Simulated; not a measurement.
# Al(100) / 1 × (1 Ir(100), 1 Al(100)) / Al(100): do interface resistances add?, part 2 of 2

Wanted: transmission through repeats of Al(100) / 1 × (1 Ir(100), 1 Al(100)) / Al(100).

unnamed code; plane-wave DFT, PBE, PAW files; ballistic transport by layer matching (Landauer), zero bias.

So far, transmission per spin nearest the Fermi level: step 2 (with 1 film) 0.761; step 3 (15 atoms, bilayers 4) 0.633.

### 4. With 6 films, k-mesh 13×13×1, bilayers 6

The stack now holds 6 films; the k-mesh follows the cell, and the energies span -0.27 to 0.27 eV.

System of this step: Al(100) / 6 × (1 Ir(100), 1 Al(100)) / Al(100). The cell holds 19 atoms: 13 Al and 6 Ir. Cell: a = 2.862 Å, b = 2.862 Å, c = 36.729 Å, α = 87.8°, β = 87.8°, γ = 90.0°. It derives from Al and Ir. Regions: lead, 8 atoms (8 Al); films, 11 atoms (6 Ir and 5 Al). The structure is stacked along c, and the current runs across the ab planes.

Input file input.yaml:

```yaml
crystal:
  lattice:
    - [2.862347037, 0.0, 0.0]
    - [0.0, 2.862347037, 0.0]
    - [1.4311735185, 1.4311735185, 36.6736422315]
  atoms:
    - { symbol: Al, position: [0.9862027271, 0.9862027271, 0.0275945458] }
    - { symbol: Al, position: [0.4586081813, 0.4586081813, 0.0827836374] }
    - { symbol: Al, position: [0.9310136355, 0.9310136355, 0.137972729] }
    - { symbol: Al, position: [0.4034190897, 0.4034190897, 0.1931618206] }
    - { symbol: Ir, position: [0.8778492414, 0.8778492414, 0.2443015171] }
    - { symbol: Al, position: [0.3522793931, 0.3522793931, 0.2954412137] }
    - { symbol: Ir, position: [0.8267095449, 0.8267095449, 0.3465809103] }
    - { symbol: Al, position: [0.3011396966, 0.3011396966, 0.3977206069] }
    - { symbol: Ir, position: [0.7755698483, 0.7755698483, 0.4488603034] }
    - { symbol: Al, position: [0.25, 0.25, 0.5] }
    - { symbol: Ir, position: [0.7244301517, 0.7244301517, 0.5511396966] }
    - { symbol: Al, position: [0.1988603034, 0.1988603034, 0.6022793931] }
    - { symbol: Ir, position: [0.6732904551, 0.6732904551, 0.6534190897] }
    - { symbol: Al, position: [0.1477206069, 0.1477206069, 0.7045587863] }
    - { symbol: Ir, position: [0.6221507586, 0.6221507586, 0.7556984829] }
    - { symbol: Al, position: [0.0965809103, 0.0965809103, 0.8068381794] }
    - { symbol: Al, position: [0.5689863645, 0.5689863645, 0.862027271] }
    - { symbol: Al, position: [0.0413918187, 0.0413918187, 0.9172163626] }
    - { symbol: Al, position: [0.5137972729, 0.5137972729, 0.9724054542] }
kpoints:
  mp_grid: { grid: [13, 13, 1] }
hamiltonian:
  xc: pbe
scf:
  occupations: { method: fermi_dirac, width: 0.1 }
output:
  transmission:
    leads: [[0, 1]]
    kmesh: [26, 26]
    e_range: [-0.27, 0.27]
    de: 0.036
  write_potential: true
  write_density: true
  volumetric_format: npy
```

Launch:

```console
$ dft run input.yaml --threads 4 --pin off --max-ram 8192MiB --backend cpu --events-out ev --progress --plain --runs-dir out
```

Wall time 4.6 min (4 threads of Arm Neoverse N1, shared host); peak memory 1.4 GiB; 17 min of CPU time.

This step gave:

| Item | Value |
| --- | --- |
| free energy | -78607.7703 eV |
| energy at zero smearing | -78607.6280 eV |
| Fermi energy | 12.48 eV |
| step of the lead's potential | 11.2 meV |
| estimated errors of the lead's conductance | 0, 5.4, 0.3 % (band edges, k-mesh, distance from neutral) |
| lead conductance per cell | 1.614 G₀ |
| conductance of the junction | 5.69e14 S/m² |
| junction conductance per cell | 0.6015 G₀ |
| estimated errors of the junction's conductance | 0.4, 0.1, 7.9, 8.5, 0.2 % (energy step, band edges, k-mesh, leads' steps, distance from neutral) |
| area resistance that the stack adds (contact term taken off, spin by spin) | 1.103 fΩ m² |

Per spin. The transmission, zone mean by energy, zero at the Fermi level:

```csv
energy (eV),"transmission, zone mean"
-0.270,0.601
-0.234,0.610
-0.198,0.623
-0.162,0.624
-0.126,0.606
-0.090,0.590
-0.054,0.591
-0.018,0.610
0.018,0.599
0.054,0.601
0.090,0.596
0.126,0.599
0.162,0.616
0.198,0.632
0.234,0.616
0.270,0.622
```

The conductance of the junction is 5.7e14 S/m², 3.7 % under the 5.9e14 S/m² of the last finished run, within the error estimates, leads' steps apart, of 11 and 7.9 %.

### 5. With 8 films, k-mesh 13×13×1, bilayers 8

The stack now holds 8 films; the k-mesh follows the cell, and the energies span -0.27 to 0.27 eV.

System of this step: Al(100) / 8 × (1 Ir(100), 1 Al(100)) / Al(100). The cell holds 23 atoms: 15 Al and 8 Ir. Its edges and angles: a = 2.862 Å, b = 2.862 Å, c = 44.222 Å, α = 88.1°, β = 88.1°, γ = 90.0°. It derives from Al and Ir. Regions: lead, 8 atoms (8 Al); films, 15 atoms (8 Ir and 7 Al). The structure is stacked along c, and the current runs across the ab planes.

Input file input.yaml:

```yaml
crystal:
  lattice:
    - [2.862347037, 0.0, 0.0]
    - [0.0, 2.862347037, 0.0]
    - [1.4311735185, 1.4311735185, 44.1755579754]
  atoms:
    - { symbol: Al, position: [0.988545787, 0.988545787, 0.022908426] }
    - { symbol: Al, position: [0.465637361, 0.465637361, 0.0687252779] }
    - { symbol: Al, position: [0.9427289351, 0.9427289351, 0.1145421299] }
    - { symbol: Al, position: [0.4198205091, 0.4198205091, 0.1603589819] }
    - { symbol: Ir, position: [0.8985929454, 0.8985929454, 0.2028141091] }
    - { symbol: Al, position: [0.3773653818, 0.3773653818, 0.2452692364] }
    - { symbol: Ir, position: [0.8561378182, 0.8561378182, 0.2877243637] }
    - { symbol: Al, position: [0.3349102545, 0.3349102545, 0.3301794909] }
    - { symbol: Ir, position: [0.8136826909, 0.8136826909, 0.3726346182] }
    - { symbol: Al, position: [0.2924551273, 0.2924551273, 0.4150897455] }
    - { symbol: Ir, position: [0.7712275636, 0.7712275636, 0.4575448727] }
    - { symbol: Al, position: [0.25, 0.25, 0.5] }
    - { symbol: Ir, position: [0.7287724364, 0.7287724364, 0.5424551273] }
    - { symbol: Al, position: [0.2075448727, 0.2075448727, 0.5849102545] }
    - { symbol: Ir, position: [0.6863173091, 0.6863173091, 0.6273653818] }
    - { symbol: Al, position: [0.1650897455, 0.1650897455, 0.6698205091] }
    - { symbol: Ir, position: [0.6438621818, 0.6438621818, 0.7122756363] }
    - { symbol: Al, position: [0.1226346182, 0.1226346182, 0.7547307636] }
    - { symbol: Ir, position: [0.6014070546, 0.6014070546, 0.7971858909] }
    - { symbol: Al, position: [0.0801794909, 0.0801794909, 0.8396410181] }
    - { symbol: Al, position: [0.5572710649, 0.5572710649, 0.8854578701] }
    - { symbol: Al, position: [0.034362639, 0.034362639, 0.9312747221] }
    - { symbol: Al, position: [0.511454213, 0.511454213, 0.977091574] }
kpoints:
  mp_grid: { grid: [13, 13, 1] }
hamiltonian:
  xc: pbe
scf:
  occupations: { method: fermi_dirac, width: 0.1 }
output:
  transmission:
    leads: [[0, 1]]
    kmesh: [26, 26]
    e_range: [-0.27, 0.27]
    de: 0.036
  write_potential: true
  write_density: true
  volumetric_format: npy
```

The job ended after 5.5 min (4 threads; peak memory 1.9 GiB; 20 min of CPU time).

This step gave:

```yaml
free_energy: -103556.1980 eV
energy_at_zero_smearing: -103556.0236 eV
fermi_energy: 12.97 eV
estimated_errors_of_the_lead_s_conductance: 0, 5.3, 0.4 % (band edges, k-mesh, distance from neutral)
lead_conductance_per_cell: 1.613 G₀
conductance_of_the_junction: 5.78e14 S/m²
junction_conductance_per_cell: 0.6116 G₀
estimated_errors_of_the_junction_s_conductance: 0.8, 0.1, 8.6, 10.1, 0.2 % (energy step, band edges, k-mesh, leads' steps, distance from neutral)
area_resistance_that_the_stack_adds_contact_term_taken_off_spin_by_spin: 1.074 fΩ m²
```

Per spin. The transmission, zone mean by energy, zero at the Fermi level:

```csv
energy (eV),"transmission, zone mean"
-0.270,0.599
-0.234,0.590
-0.198,0.615
-0.162,0.629
-0.126,0.585
-0.090,0.575
-0.054,0.593
-0.018,0.621
0.018,0.625
0.054,0.608
0.090,0.592
0.126,0.575
0.162,0.624
0.198,0.639
0.234,0.634
0.270,0.620
```

The conductance of the junction is 5.8e14 S/m², 1.7 % over the 5.7e14 S/m² of the last finished run, within the error estimates, leads' steps apart, of 7.9 and 8.6 %. The estimate from the leads' steps, 10 %, is larger still.

### 6. Cost and result by level

Times are for 4 threads of Arm Neoverse N1, shared host. The series side by side:

```
no.  bilayers  area resistance that the stack adds (contact term taken off, spin by spin) (fΩ m²)  conductance of the junction (S/m²)     time  memory (GiB)
  1         1                                                                              0.7269                             7.24e14  4.6 min          0.72
  2         4                                                                               1.037                             5.91e14  3.2 min          0.97
  3         6                                                                               1.103                             5.69e14  4.6 min           1.4
  4         8                                                                               1.074                             5.78e14  5.5 min           1.9
```

### 7. Results

| Property | Result |
| --- | --- |
| area resistance, 1 film | 0.727 fΩ m² |
| area resistance, 4 films | 1.04 fΩ m² |
| area resistance, 6 films | 1.10 fΩ m² |
| area resistance, 8 films | 1.07 fΩ m² |

What this shows: The stack adds 0.73 fΩ m² with 1 film and 1.1 fΩ m² with 8. From 4 films on no step exceeds the two runs' error estimates together, so further interfaces add little that these runs resolve. Atoms sit on ideal sites and aren't relaxed. Spin-orbit coupling is left out, which matters for Ir. The program's error estimates for the conductances, leads' steps apart, run from 7.3 to 11 %. Ir(100) is stretched by 5.4 % in plane to fit Al(100), at its own atomic volume.

[Logs are printed without paths, hosts, clocks, repeated set-up lines and the standing remarks that a program may print on its own settings, such as how far it seeks lower states.]

[Hosts, paths, dates, database ids (printed as entryN), source tags and the programs' standing remarks are cut or masked in the printed files.]
